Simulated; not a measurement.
Computed results, one entry a study.

**Simulated STM of H2S on blue phosphorene, top site**

The cell holds 21 atoms: 18 P, 1 S and 2 H. Cell: a = 9.840 Å, b = 9.840 Å, c = 21.340 Å, α = 90.0°, β = 90.0°, γ = 120.0°. Vacuum lies along c.

| Quantity | Value |
| --- | --- |
| method | plane-wave DFT, PBE-D4, built-in PAW; Tersoff-Hamann images (and 1 further level or step) |
| program | unnamed code |
| settings of one run | cutoff 600 eV, 6×6×1 k-mesh, Fermi-Dirac occupations, smearing width 0.05 eV, surface H2S on blue phosphorene, top site, biases (-1.2, -2, -2.8, 1.2, 2, 2.8) V, heights (3, 4.5) Å |
| cost | 4 runs, 17 min in all on 4 threads of AMD EPYC 7B13 (Zen 3), shared host (the runs of this entry) |
| notes | The program’s warnings: slots ram shed and xc potential rough in thin density. The in-plane cell was held at the value typed in, not relaxed. |
| filled states, sample bias -1.2 V, setpoint the mean density at 4.5 Å | corrugation 3.2 Å, highest over S |
| filled states, sample bias -2 V, setpoint the mean density at 4.5 Å | corrugation 3.1 Å, highest over S |
| filled states, sample bias -2.8 V, setpoint the mean density at 4.5 Å | corrugation 3.1 Å, highest over S |
| empty states, sample bias +1.2 V, setpoint the mean density at 3 Å | corrugation 2.2 Å, highest over S |
| empty states, sample bias +1.2 V, setpoint the mean density at 4.5 Å | corrugation 2.3 Å, highest over S |
| empty states, sample bias +2 V, setpoint the mean density at 3 Å | corrugation 2.2 Å, highest over S |
| empty states, sample bias +2 V, setpoint the mean density at 4.5 Å | corrugation 2.2 Å, highest over S |
| empty states, sample bias +2.8 V, setpoint the mean density at 3 Å | corrugation 2.2 Å, highest over S |
| empty states, sample bias +2.8 V, setpoint the mean density at 4.5 Å | corrugation 2.1 Å, highest over S |

The bright spots lie over S in the filled states and over S in the empty states, with corrugations from 2.1 to 3.2 Å. Atoms moved by up to 1.8 Å in the relaxation, so the end structure is to be read from its coordinates and not from the name.

[Hosts, paths, dates, database ids (printed as entryN), source tags and the programs' standing remarks are cut or masked in the printed files.]
